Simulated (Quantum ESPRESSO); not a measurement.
# C K ELNES/XANES of LuC2 (Immm) from DFT

What does one-electron theory with a core hole give for the C K edge of LuC2 (Immm)?

Program: Quantum ESPRESSO 7.5. Level of theory: X-ray absorption near-edge structure, plane-wave PAW LDA, one-electron final states by a Lanczos continued fraction, without spin-orbit coupling. Results are calculated unless marked as measured.

Report form: the programs' logs are mostly left out.

## (1) Set-up

Symmetry: Immm, No. 71, orthorhombic system. The conventional cell has a = 3.556 Å, b = 4.674 Å, c = 4.863 Å, α = 90.00°, β = 90.00°, γ = 90.00°. Lu has 8 C at 2.45 to 2.52 Å nearest. Nearest to C lie 1 C at 1.31 Å and 4 Lu at 2.45 to 2.52 Å. Farther neighbours are not listed.

## (2) Ground state of the crystal

A plain self-consistent run shows whether there is a gap, which decides the set-up of the core-hole run.

The PAW data sets are made with ld1.x, with reconstruction data.

scf.in reads:

```
&control
   calculation='scf', prefix='x', pseudo_dir='../pp', outdir='tmp', tprnfor=.true.
/
&system
   ibrav=0, nat=3, ntyp=3, nbnd=14
   ecutwfc=43, ecutrho=400
   occupations='smearing', smearing='mv', degauss=0.015
/
&electrons
   conv_thr=3.0e-08, electron_maxstep=120
   mixing_beta=0.5
/
ATOMIC_SPECIES
Lu 1.0 Lu.lda-spdn-kjpaw.UPF
C3 1.0 C.lda-n-kjpaw.UPF
C 1.0 C.lda-n-kjpaw.UPF
CELL_PARAMETERS angstrom
  -1.77804616 2.33675386 2.43150600
  1.77804616 -2.33675386 2.43150600
  1.77804616 2.33675386 -2.43150600
ATOMIC_POSITIONS crystal
Lu   0.00000000 0.00000000 0.00000000
C3   0.35978500 0.50000000 0.85978500
C    0.64021500 0.50000000 0.14021500
K_POINTS automatic
9 9 9 0 0 0
```

The run is started by

```sh
$ OMP_NUM_THREADS=1 mpirun --oversubscribe --bind-to none -np 4 pw.x -nk 4 -in scf.in > scf.out
```

Run time: 9.5 s. Hardware: 4 MPI ranks of Arm Neoverse V1, shared host; peak memory 0.1 GiB; 38 s of CPU time.

Absorbing atoms carry a label of their own (element plus a letter or digit), as the spectrum program needs them as separate species.

The mesh shows no gap, so the system is treated as a metal and the core electron is put at the Fermi level (neutral cell).

## (3) Spectrum without a core hole, C atom 2

This cheap baseline ignores the attraction of the hole: it shows the absorber's empty states as they are in the ground state.

The absorber has 1 C at 1.31 Å, 2 Lu at 2.45 Å and 2 Lu at 2.52 Å (5-fold, site symmetry m2m).

xspectra.in reads:

```
&input_xspectra
   calculation='xanes_dipole', edge='K'
   prefix='x', outdir='tmp', xiabs=2, xe0=10.6306
   xonly_plot=.false., x_save_file='xanes.sav'
   xniter=3000, xcheck_conv=20, xerror=0.005
   xcoordcrys=.false., xepsilon(1)=1, xepsilon(2)=0, xepsilon(3)=0
/
&plot
   xnepoint=413, xemin=-10, xemax=45, terminator=.true., cut_occ_states=.true.
   xgamma=0.4
/
&pseudos
   filecore='../C.wfc'
/
&cut_occ
   cut_desmooth=0.1, cut_stepl=0.05, cut_stepu=0.05, cut_ierror=1e-5
/
10 10 10 0 0 0
```

The run is started by

```sh
$ OMP_NUM_THREADS=1 mpirun --oversubscribe --bind-to none -np 4 xspectra.x -nk 4 -in xspectra.in > xspectra.out
```

It took 2.4 min on 4 MPI ranks; peak memory 0.12 GiB.

The C K spectrum, C atom 2, no core hole (energy from the energy zero of the input (xe0, at the border of filled and empty states); intensity scaled to a mean of 1 over the first 20 eV; the points at xe0, where the cut of filled states can leave a spike, are interpolated; polarised curves are means over the symmetry-equivalent atoms):

| E (eV) | isotropic | ε ∥ x | ε ∥ y | ε ∥ z |
| --- | --- | --- | --- | --- |
| -2.0 | 0.07 | 0.12 | 0.02 | 0.08 |
| -1.5 | 0.10 | 0.17 | 0.03 | 0.10 |
| -1.0 | 0.15 | 0.26 | 0.04 | 0.16 |
| -0.5 | 0.28 | 0.48 | 0.06 | 0.29 |
| 0.0 | 0.69 | 1.22 | 0.12 | 0.72 |
| 0.5 | 1.15 | 2.08 | 0.21 | 1.16 |
| 1.0 | 1.42 | 2.64 | 0.33 | 1.28 |
| 1.5 | 1.32 | 2.47 | 0.30 | 1.19 |
| 2.0 | 1.10 | 2.00 | 0.28 | 1.02 |
| 2.5 | 1.06 | 1.85 | 0.31 | 1.01 |
| 3.0 | 1.01 | 1.63 | 0.33 | 1.09 |
| 3.5 | 0.74 | 1.02 | 0.29 | 0.90 |
| 4.0 | 0.59 | 0.74 | 0.26 | 0.78 |
| 4.5 | 0.64 | 0.71 | 0.29 | 0.91 |
| 5.0 | 0.71 | 0.70 | 0.28 | 1.15 |
| 5.5 | 0.81 | 0.62 | 0.29 | 1.52 |
| 6.0 | 0.82 | 0.54 | 0.34 | 1.58 |
| 6.5 | 0.90 | 0.65 | 0.48 | 1.57 |
| 7.0 | 1.16 | 0.92 | 0.72 | 1.84 |
| 7.5 | 1.44 | 1.26 | 0.92 | 2.14 |
| 8.0 | 1.55 | 1.44 | 0.93 | 2.29 |
| 8.5 | 1.63 | 1.63 | 1.00 | 2.25 |
| 9.0 | 1.60 | 1.79 | 0.95 | 2.05 |
| 9.5 | 1.49 | 1.83 | 0.69 | 1.96 |
| 10.0 | 1.24 | 1.72 | 0.53 | 1.47 |
| 10.5 | 1.04 | 1.51 | 0.45 | 1.16 |
| 11.0 | 0.89 | 1.26 | 0.41 | 0.98 |
| 11.5 | 0.87 | 1.22 | 0.43 | 0.96 |
| 12.0 | 0.99 | 1.58 | 0.47 | 0.93 |
| 12.5 | 1.07 | 1.76 | 0.52 | 0.92 |
| 13.0 | 0.98 | 1.45 | 0.60 | 0.89 |
| 13.5 | 0.80 | 1.06 | 0.64 | 0.69 |
| 14.0 | 0.66 | 0.79 | 0.67 | 0.53 |
| 14.5 | 0.65 | 0.64 | 0.80 | 0.51 |
| 15.0 | 0.75 | 0.59 | 1.11 | 0.57 |
| 15.5 | 0.87 | 0.61 | 1.36 | 0.65 |
| 16.0 | 1.05 | 0.70 | 1.70 | 0.76 |
| 16.5 | 1.16 | 0.76 | 1.84 | 0.87 |
| 17.0 | 1.04 | 0.66 | 1.58 | 0.88 |
| 17.5 | 0.98 | 0.64 | 1.49 | 0.83 |
| 18.0 | 0.87 | 0.58 | 1.29 | 0.73 |
| 18.5 | 0.75 | 0.47 | 1.10 | 0.68 |
| 19.0 | 0.70 | 0.40 | 1.03 | 0.68 |
| 19.5 | 0.73 | 0.40 | 1.05 | 0.73 |
| 20.0 | 0.77 | 0.44 | 1.15 | 0.73 |
| 20.5 | 0.79 | 0.50 | 1.18 | 0.69 |
| 21.0 | 0.78 | 0.52 | 1.18 | 0.65 |
| 21.5 | 0.94 | 0.58 | 1.51 | 0.73 |
| 22.0 | 1.13 | 0.66 | 1.83 | 0.91 |
| 22.5 | 1.02 | 0.71 | 1.53 | 0.83 |
| 23.0 | 0.92 | 0.78 | 1.27 | 0.70 |
| 23.5 | 0.89 | 0.91 | 1.15 | 0.61 |
| 24.0 | 0.85 | 1.05 | 0.95 | 0.54 |
| 24.5 | 0.93 | 1.29 | 0.93 | 0.58 |
| 25.0 | 0.96 | 1.29 | 0.95 | 0.63 |
| 25.5 | 0.94 | 1.17 | 0.97 | 0.68 |
| 26.0 | 0.95 | 0.99 | 1.06 | 0.81 |
| 26.5 | 0.88 | 0.72 | 1.10 | 0.81 |
| 27.0 | 0.84 | 0.61 | 1.14 | 0.78 |
| 27.5 | 0.84 | 0.63 | 1.18 | 0.71 |
| 28.0 | 0.86 | 0.68 | 1.17 | 0.73 |
| 28.5 | 0.89 | 0.71 | 1.19 | 0.79 |
| 29.0 | 0.87 | 0.61 | 1.17 | 0.84 |
| 29.5 | 0.80 | 0.54 | 1.11 | 0.74 |
| 30.0 | 0.70 | 0.54 | 0.98 | 0.59 |
| 30.5 | 0.61 | 0.54 | 0.78 | 0.50 |
| 31.0 | 0.54 | 0.50 | 0.68 | 0.45 |
| 31.5 | 0.54 | 0.52 | 0.64 | 0.44 |
| 32.0 | 0.56 | 0.54 | 0.65 | 0.48 |

Main maxima below 24 eV (height): 1.1 eV (1.43), 2.7 eV (1.08), 8.6 eV (1.63), 12.4 eV (1.07), 16.6 eV (1.16) and 22.0 eV (1.14). A K edge sees empty p states on the absorber.

## (4) Another broadening

The final state's lifetime shortens with energy, so measured features broaden above the edge; the saved Lanczos coefficients are redrawn with a width that grows.

xspectra_plot.in reads:

```
&input_xspectra
   calculation='xanes_dipole', edge='K'
   prefix='x', outdir='tmp', xiabs=2, xe0=10.6306
   xonly_plot=.true., x_save_file='xanes.sav'
   xniter=3000, xcheck_conv=20, xerror=0.005
   xcoordcrys=.false., xepsilon(1)=1, xepsilon(2)=0, xepsilon(3)=0
/
&plot
   xnepoint=413, xemin=-10, xemax=45, terminator=.true., cut_occ_states=.true.
   gamma_mode='variable', gamma_energy(1)=4, gamma_energy(2)=25, gamma_value(1)=0.3, gamma_value(2)=2.5
/
&pseudos
   filecore='../C.wfc'
/
&cut_occ
   cut_desmooth=0.1, cut_stepl=0.05, cut_stepu=0.05, cut_ierror=1e-5
/
10 10 10 0 0 0
```

The run is started by

```sh
$ OMP_NUM_THREADS=1 xspectra.x -in xspectra_plot.in > xspectra_plot.out
```

Wall time 30 s (1 MPI rank); peak memory 0.1 GiB.

With a Lorentzian half width 0.3 eV up to 4 eV, rising linearly to 2.5 eV at 25 eV, the maxima are 1.2 eV (1.56), 2.8 eV (1.15), 8.4 eV (1.48), 16.4 eV (0.92) and 22.4 eV (0.87).

## (5) Reference energy of the supercell

The photon energy needs a difference of total energies, so the cell and mesh of the coming hole run are first run without a hole.

scf.in reads:

```
&control
   calculation='scf', prefix='x', pseudo_dir='../pp', outdir='tmp', tprnfor=.true.
/
&system
   ibrav=0, nat=12, ntyp=2, nbnd=47
   ecutwfc=43, ecutrho=400
   occupations='smearing', smearing='mv', degauss=0.015
/
&electrons
   conv_thr=1.2e-07, electron_maxstep=120
   mixing_beta=0.5
/
ATOMIC_SPECIES
Lu 1.0 Lu.lda-spdn-kjpaw.UPF
C 1.0 C.lda-n-kjpaw.UPF
CELL_PARAMETERS angstrom
  3.55609233 -4.67350772 0.00000000
  3.55609233 4.67350772 0.00000000
  3.55609233 0.00000000 4.86301200
ATOMIC_POSITIONS crystal
Lu   0.00000000 0.00000000 0.00000000
Lu   0.50000000 0.50000000 0.00000000
Lu   0.75000000 0.25000000 0.50000000
Lu   0.25000000 0.75000000 0.50000000
C    0.07010750 0.42989250 0.00000000
C    0.57010750 0.92989250 0.00000000
C    0.82010750 0.67989250 0.50000000
C    0.32010750 0.17989250 0.50000000
C    0.67989250 0.82010750 0.50000000
C    0.17989250 0.32010750 0.50000000
C    0.42989250 0.07010750 0.00000000
C    0.92989250 0.57010750 0.00000000
K_POINTS automatic
5 5 5 0 0 0
```

The run is started by

```sh
$ OMP_NUM_THREADS=1 mpirun --oversubscribe --bind-to none -np 4 pw.x -nk 4 -in scf.in > scf.out
```

Wall time 51 s (4 MPI ranks); peak memory 0.27 GiB; 3.4 min of CPU time.

Reference energy: -1592448.743 eV with the cores included.

## (6) The atom with a core hole

The final state has one core electron fewer, so a PAW data set is made for an atom with that hole.

C.lda-n-kjpaw-1sch.ld1.in reads:

```
&input
   title='C', zed=6., rel=1, iswitch=3, dft='PZ',
   config='1s1 2s2 2p3'
/
&inputp
   file_pseudopw='C.lda-n-kjpaw-1sch.UPF', author='',
   lpaw=.true.,
   pseudotype=3,
   lloc=-1,
   rcloc=0.9,
   which_augfun='PSQ',
   rmatch_augfun_nc=.true.,
   nlcc=.true.,
   new_core_ps=.true.,
   rcore=0.7,
   tm=.true.,
   zval=5,
   lgipaw_reconstruction=.true., use_paw_as_gipaw=.true.
/
4
2S  1  0  2.00  0.00  1.00  1.20  0.0
2S  1  0  0.00  3.00  1.00  1.20  0.0
2P  2  1  3.00  0.00  0.90  1.40  0.0
2P  2  1  0.00  0.05  0.90  1.40  0.0
```

The run is started by

```sh
$ ld1.x < C.lda-n-kjpaw-1sch.ld1.in > C.lda-n-kjpaw-1sch.ld1.out
```

The job ended after 0.68 s (1 MPI rank; peak memory 0.12 GiB).

Removing the core electron and adding it to the valence shell costs the free atom 287.2 eV.

## (7) Supercell with XCH, C atom 2

The holes are 5.9 Å apart. The excited electron is kept in the cell, where it fills the lowest empty states and screens the hole.

scf.in: that of step 5 with these lines changed.

```diff
@@ -4,3 +4,3 @@
 &system
-   ibrav=0, nat=12, ntyp=2, nbnd=47
+   ibrav=0, nat=12, ntyp=3, nbnd=48
    ecutwfc=43, ecutrho=400
@@ -14,2 +14,3 @@
 Lu 1.0 Lu.lda-spdn-kjpaw.UPF
+C0 1.0 C.lda-n-kjpaw-1sch.UPF
 C 1.0 C.lda-n-kjpaw.UPF
@@ -24,3 +25,3 @@
 Lu   0.25000000 0.75000000 0.50000000
-C    0.07010750 0.42989250 0.00000000
+C0   0.07010750 0.42989250 0.00000000
 C    0.57010750 0.92989250 0.00000000
```

The run is started by

```sh
$ OMP_NUM_THREADS=1 mpirun --oversubscribe --bind-to none -np 4 pw.x -nk 4 -in scf.in > scf.out
```

Elapsed: 55 s, on 4 MPI ranks; peak memory 0.28 GiB; 3.7 min of CPU time.

Energy with the hole: -1592162.675 eV, cores included.

## (8) Spectrum with XCH, C atom 2

The Lanczos recursion gives the spectrum without computing empty bands; each polarisation needs a run of its own on the full k mesh. xe0 is set between filled and empty states, and states below it are cut, here at the Fermi level, which holds the excited electron. The file of filecore holds the core orbital, taken from the hole-free data set.

xspectra.in: that of step 3 with these lines changed.

```diff
@@ -2,3 +2,3 @@
    calculation='xanes_dipole', edge='K'
-   prefix='x', outdir='tmp', xiabs=2, xe0=10.6306
+   prefix='x', outdir='tmp', xiabs=2, xe0=10.6417
    xonly_plot=.false., x_save_file='xanes.sav'
@@ -17,2 +17,2 @@
 /
-10 10 10 0 0 0
+6 6 6 0 0 0
```

xspectra_1.in, as its differences from xspectra.in of step 8:

```diff
@@ -5,3 +5,3 @@
    xniter=3000, xcheck_conv=20, xerror=0.005
-   xcoordcrys=.false., xepsilon(1)=1, xepsilon(2)=0, xepsilon(3)=0
+   xcoordcrys=.false., xepsilon(1)=0, xepsilon(2)=1, xepsilon(3)=0
 /
```

xspectra_2.in, as its differences from xspectra_1.in of step 8:

```diff
@@ -5,3 +5,3 @@
    xniter=3000, xcheck_conv=20, xerror=0.005
-   xcoordcrys=.false., xepsilon(1)=0, xepsilon(2)=1, xepsilon(3)=0
+   xcoordcrys=.false., xepsilon(1)=0, xepsilon(2)=0, xepsilon(3)=1
 /
```

The run is started by

```sh
$ OMP_NUM_THREADS=1 mpirun --oversubscribe --bind-to none -np 4 xspectra.x -nk 4 -in xspectra.in > xspectra.out
```

Wall time 7.4 min (4 MPI ranks); peak memory 0.21 GiB.

The C K spectrum, C atom 2, excited-electron core hole (neutral cell) (energy from the energy zero of the input (xe0, at the border of filled and empty states); intensity scaled to a mean of 1 over the first 20 eV; the points at xe0, where the cut of filled states can leave a spike, are interpolated; polarised curves are means over the symmetry-equivalent atoms):

| E (eV) | isotropic | ε ∥ x | ε ∥ y | ε ∥ z |
| --- | --- | --- | --- | --- |
| -2.0 | 0.09 | 0.15 | 0.03 | 0.09 |
| -1.4 | 0.14 | 0.25 | 0.04 | 0.13 |
| -0.8 | 0.27 | 0.52 | 0.06 | 0.24 |
| -0.2 | 0.83 | 1.68 | 0.12 | 0.69 |
| 0.4 | 1.64 | 3.27 | 0.24 | 1.43 |
| 1.0 | 1.42 | 2.56 | 0.34 | 1.36 |
| 1.6 | 1.07 | 1.70 | 0.32 | 1.19 |
| 2.2 | 0.89 | 1.13 | 0.33 | 1.20 |
| 2.8 | 0.86 | 0.76 | 0.36 | 1.45 |
| 3.4 | 0.62 | 0.52 | 0.28 | 1.04 |
| 4.0 | 0.65 | 0.51 | 0.31 | 1.13 |
| 4.6 | 0.91 | 0.64 | 0.38 | 1.70 |
| 5.2 | 1.10 | 0.68 | 0.42 | 2.19 |
| 5.8 | 1.05 | 0.64 | 0.58 | 1.93 |
| 6.4 | 1.23 | 0.85 | 0.91 | 1.93 |
| 7.0 | 1.53 | 1.36 | 1.20 | 2.04 |
| 7.6 | 1.67 | 2.00 | 1.03 | 1.97 |
| 8.2 | 1.53 | 2.05 | 1.04 | 1.50 |
| 8.8 | 1.37 | 1.92 | 0.89 | 1.29 |
| 9.4 | 1.03 | 1.51 | 0.60 | 0.99 |
| 10.0 | 0.78 | 1.09 | 0.52 | 0.74 |
| 10.6 | 0.68 | 0.87 | 0.54 | 0.61 |
| 11.2 | 0.68 | 0.80 | 0.62 | 0.63 |
| 11.8 | 0.81 | 1.02 | 0.73 | 0.67 |
| 12.4 | 0.86 | 0.99 | 0.94 | 0.65 |
| 13.0 | 0.89 | 0.79 | 1.28 | 0.59 |
| 13.6 | 0.86 | 0.66 | 1.46 | 0.45 |
| 14.2 | 1.00 | 0.55 | 2.06 | 0.40 |
| 14.8 | 1.33 | 0.54 | 2.95 | 0.50 |
| 15.4 | 1.29 | 0.62 | 2.63 | 0.63 |
| 16.0 | 1.06 | 0.64 | 1.87 | 0.67 |
| 16.6 | 0.91 | 0.56 | 1.37 | 0.79 |
| 17.2 | 0.77 | 0.45 | 1.16 | 0.70 |
| 17.8 | 0.67 | 0.41 | 0.97 | 0.63 |
| 18.4 | 0.62 | 0.36 | 0.91 | 0.59 |
| 19.0 | 0.63 | 0.33 | 0.93 | 0.62 |
| 19.6 | 0.70 | 0.37 | 1.13 | 0.61 |
| 20.2 | 0.79 | 0.44 | 1.32 | 0.61 |
| 20.8 | 0.81 | 0.53 | 1.30 | 0.59 |
| 21.4 | 0.92 | 0.67 | 1.40 | 0.70 |
| 22.0 | 0.91 | 0.72 | 1.19 | 0.82 |
| 22.6 | 0.71 | 0.74 | 0.80 | 0.61 |
| 23.2 | 0.72 | 0.91 | 0.74 | 0.52 |
| 23.8 | 0.75 | 1.08 | 0.70 | 0.46 |
| 24.4 | 0.83 | 1.23 | 0.74 | 0.53 |
| 25.0 | 0.76 | 0.93 | 0.76 | 0.59 |
| 25.6 | 0.76 | 0.74 | 0.84 | 0.69 |
| 26.2 | 0.72 | 0.49 | 0.91 | 0.75 |
| 26.8 | 0.67 | 0.45 | 0.88 | 0.66 |
| 27.4 | 0.67 | 0.50 | 0.89 | 0.61 |
| 28.0 | 0.65 | 0.54 | 0.80 | 0.62 |
| 28.6 | 0.67 | 0.53 | 0.81 | 0.66 |
| 29.2 | 0.59 | 0.45 | 0.70 | 0.62 |
| 29.8 | 0.50 | 0.42 | 0.61 | 0.47 |
| 30.4 | 0.44 | 0.44 | 0.48 | 0.40 |
| 31.0 | 0.41 | 0.41 | 0.44 | 0.38 |
| 31.6 | 0.47 | 0.50 | 0.47 | 0.44 |

Main maxima below 24 eV (height): 0.4 eV (1.65), 5.2 eV (1.10), 7.6 eV (1.67), 15.1 eV (1.42) and 21.8 eV (0.96). 

The total-energy difference is 286.07 eV. One term is added: -6.67 eV, since the hole is spin-paired here and a spin-polarised one costs that much less in the free atom (computed apart). The photon energy is then 279.40 eV. The functional leaves an error in such absolute values: in the free atom LDA prices this hole 2.9 eV below PBE (computed apart), and PBE is itself good to a few eV.

## (9) Another broadening

xspectra_plot.in: that of step 4 with these lines changed.

```diff
@@ -2,3 +2,3 @@
    calculation='xanes_dipole', edge='K'
-   prefix='x', outdir='tmp', xiabs=2, xe0=10.6306
+   prefix='x', outdir='tmp', xiabs=2, xe0=10.6417
    xonly_plot=.true., x_save_file='xanes.sav'
@@ -17,2 +17,2 @@
 /
-10 10 10 0 0 0
+6 6 6 0 0 0
```

The run is started by

```sh
$ OMP_NUM_THREADS=1 xspectra.x -in xspectra_plot.in > xspectra_plot.out
```

It took 9.5 s on 1 MPI rank; peak memory 0.05 GiB.

With a Lorentzian half width 0.3 eV up to 4 eV, rising linearly to 2.5 eV at 25 eV, the maxima are 0.4 eV (1.87), 5.2 eV (1.10), 7.5 eV (1.52) and 15.0 eV (1.02).

## (10) Spectrum with XCH, other settings, C atom 2

Another set-up is tried: cut_occ_states from yes to no.

xspectra.in: that of step 8 with these lines changed.

```diff
@@ -8,3 +8,3 @@
 &plot
-   xnepoint=413, xemin=-10, xemax=45, terminator=.true., cut_occ_states=.true.
+   xnepoint=413, xemin=-10, xemax=45, terminator=.true., cut_occ_states=.false.
    xgamma=0.4
@@ -17,2 +17,2 @@
 /
-6 6 6 0 0 0
+3 3 3 0 0 0
```

The run is started by

```sh
$ OMP_NUM_THREADS=1 mpirun --oversubscribe --bind-to none -np 4 xspectra.x -nk 4 -in xspectra.in > xspectra.out
```

Wall time 61 s (4 MPI ranks); peak memory 0.21 GiB; 4.1 min of CPU time.

The run finished. A setting was moved off its sound value on purpose, so it serves as a test and not as the result.

The fault put into the input: transitions to filled states aren't cut.

This run also has another mesh (3×3×3 against 6×6×6), so part of the 24 % r.m.s. difference comes from the mesh. Another feature, at 0.7 eV (1.92), becomes the highest below 16 eV; the one at 7.6 eV (1.67) is now at 7.5 eV (1.72).

| E (eV) | first run | this run |
| --- | --- | --- |
| -2.0 | 0.09 | 0.52 |
| -0.5 | 0.43 | 1.74 |
| 1.0 | 1.42 | 1.70 |
| 2.5 | 0.88 | 0.95 |
| 4.0 | 0.65 | 0.67 |
| 5.5 | 1.09 | 1.05 |
| 7.0 | 1.53 | 1.53 |
| 8.5 | 1.48 | 1.27 |
| 10.0 | 0.78 | 0.77 |
| 11.5 | 0.75 | 0.71 |
| 13.0 | 0.89 | 0.82 |
| 14.5 | 1.14 | 1.18 |
| 16.0 | 1.06 | 1.00 |
| 17.5 | 0.72 | 0.70 |
| 19.0 | 0.63 | 0.58 |
| 20.5 | 0.79 | 0.87 |
| 22.0 | 0.91 | 0.90 |
| 23.5 | 0.73 | 0.73 |
| 25.0 | 0.76 | 0.70 |
| 26.5 | 0.68 | 0.65 |
| 28.0 | 0.65 | 0.65 |
| 29.5 | 0.55 | 0.48 |
| 31.0 | 0.41 | 0.42 |

## (11) Supercell with FCH, C atom 2

The holes are 5.9 Å apart. The excited electron is left out and a uniform background balances the charge.

Changed against the first core-hole run: core hole to FCH.

scf.in: that of step 7 with these lines changed.

```diff
@@ -4,5 +4,6 @@
 &system
-   ibrav=0, nat=12, ntyp=3, nbnd=48
+   ibrav=0, nat=12, ntyp=3, nbnd=47
    ecutwfc=43, ecutrho=400
    occupations='smearing', smearing='mv', degauss=0.015
+   tot_charge=1
 /
```

The run is started by

```sh
$ OMP_NUM_THREADS=1 mpirun --oversubscribe --bind-to none -np 4 pw.x -nk 4 -in scf.in > scf.out
```

The job ended after 55 s (4 MPI ranks; peak memory 0.28 GiB; 3.6 min of CPU time).

Energy with the hole: -1592173.211 eV, cores included.

## (12) Spectrum with FCH, C atom 2

Changed against the first core-hole run: core hole to FCH.

xspectra.in reads:

```
&input_xspectra
   calculation='xanes_dipole', edge='K'
   prefix='x', outdir='tmp', xiabs=2, xe0=10.4367
   xonly_plot=.false., x_save_file='xanes.sav'
   xniter=3000, xcheck_conv=20, xerror=0.005
   xcoordcrys=.false., xepsilon(1)=1, xepsilon(2)=0, xepsilon(3)=0
/
&plot
   xnepoint=413, xemin=-10, xemax=45, terminator=.true., cut_occ_states=.true.
   xgamma=0.4
/
&pseudos
   filecore='../C.wfc'
/
&cut_occ
   cut_desmooth=0.1, cut_stepl=0.05, cut_stepu=0.05, cut_ierror=1e-5
/
6 6 6 0 0 0
```

The run is started by

```sh
$ OMP_NUM_THREADS=1 mpirun --oversubscribe --bind-to none -np 4 xspectra.x -nk 4 -in xspectra.in > xspectra.out
```

Elapsed: 7.1 min, on 4 MPI ranks; peak memory 0.21 GiB; 28 min of CPU time.

| E (eV) | first run | this run |
| --- | --- | --- |
| -2.0 | 0.09 | 0.09 |
| -1.0 | 0.21 | 0.22 |
| 0.0 | 1.15 | 1.19 |
| 1.0 | 1.42 | 1.53 |
| 2.0 | 0.90 | 0.93 |
| 3.0 | 0.78 | 0.84 |
| 4.0 | 0.65 | 0.59 |
| 5.0 | 1.05 | 0.96 |
| 6.0 | 1.05 | 1.04 |
| 7.0 | 1.53 | 1.42 |
| 8.0 | 1.58 | 1.63 |
| 9.0 | 1.24 | 1.33 |
| 10.0 | 0.78 | 0.82 |
| 11.0 | 0.66 | 0.66 |
| 12.0 | 0.82 | 0.80 |
| 13.0 | 0.89 | 0.90 |
| 14.0 | 0.92 | 0.90 |
| 15.0 | 1.41 | 1.35 |
| 16.0 | 1.06 | 1.08 |
| 17.0 | 0.81 | 0.84 |
| 18.0 | 0.64 | 0.66 |
| 19.0 | 0.63 | 0.61 |
| 20.0 | 0.77 | 0.72 |
| 21.0 | 0.84 | 0.79 |
| 22.0 | 0.91 | 0.94 |
| 23.0 | 0.72 | 0.70 |
| 24.0 | 0.79 | 0.73 |
| 25.0 | 0.76 | 0.78 |
| 26.0 | 0.74 | 0.74 |
| 27.0 | 0.67 | 0.65 |
| 28.0 | 0.65 | 0.63 |
| 29.0 | 0.61 | 0.63 |
| 30.0 | 0.47 | 0.49 |
| 31.0 | 0.41 | 0.40 |
| 32.0 | 0.49 | 0.47 |

The scaled spectrum changes by 6 % r.m.s. Another feature, at 0.5 eV (1.79), becomes the highest below 16 eV; the one at 7.6 eV (1.67) is now at 7.9 eV (1.64).

The photon energy of the zero moves by -0.10 eV.

## (13) The atom with a core hole

The transition-state run needs a data set with half a core electron removed.

C.lda-n-kjpaw-1shch.ld1.in reads:

```
&input
   title='C', zed=6., rel=1, iswitch=3, dft='PZ',
   config='1s1.5 2s2 2p2.5'
/
&inputp
   file_pseudopw='C.lda-n-kjpaw-1shch.UPF', author='',
   lpaw=.true.,
   pseudotype=3,
   lloc=-1,
   rcloc=0.9,
   which_augfun='PSQ',
   rmatch_augfun_nc=.true.,
   nlcc=.true.,
   new_core_ps=.true.,
   rcore=0.7,
   tm=.true.,
   zval=4.5,
   lgipaw_reconstruction=.true., use_paw_as_gipaw=.true.
/
4
2S  1  0  2.00  0.00  1.00  1.20  0.0
2S  1  0  0.00  3.00  1.00  1.20  0.0
2P  2  1  2.50  0.00  0.90  1.40  0.0
2P  2  1  0.00  0.05  0.90  1.40  0.0
```

The run is started by

```sh
$ ld1.x < C.lda-n-kjpaw-1shch.ld1.in > C.lda-n-kjpaw-1shch.ld1.out
```

Elapsed: 0.66 s, on 1 MPI rank; peak memory 0.12 GiB.

## (14) Supercell with HCH, C atom 2

The holes are 5.9 Å apart. Half a hole is Slater's transition state, a compromise that weakens the attraction.

Changed against the first core-hole run: core hole from full to half.

scf.in: that of step 11 with these lines changed.

```diff
@@ -7,3 +7,3 @@
    occupations='smearing', smearing='mv', degauss=0.015
-   tot_charge=1
+   tot_charge=0.5
 /
@@ -15,3 +15,3 @@
 Lu 1.0 Lu.lda-spdn-kjpaw.UPF
-C0 1.0 C.lda-n-kjpaw-1sch.UPF
+C0 1.0 C.lda-n-kjpaw-1shch.UPF
 C 1.0 C.lda-n-kjpaw.UPF
```

The run is started by

```sh
$ OMP_NUM_THREADS=1 mpirun --oversubscribe --bind-to none -np 4 pw.x -nk 4 -in scf.in > scf.out
```

The job ended after 9.5 min (4 MPI ranks; peak memory 0.28 GiB).

The iterations didn't settle within their limit, so this step gives no result.

(Continued in part 2 of 2.)

[Logs are printed without paths, hosts, clocks, repeated set-up lines and the standing remarks that a program may print on its own settings, such as how far it seeks lower states.]

[Hosts, paths, dates, database ids (printed as entryN), source tags and the programs' standing remarks are cut or masked in the printed files.]

[Lists of maxima count a maximum above −3 eV only where it reaches 4 % of the highest in the window and stands out from its surroundings by 2 % of it (1.5 % where it reaches 55 %); shoulders and weaker maxima are passed over, and of the rest the first, up to two pre-edge ones and the few strongest are named.]
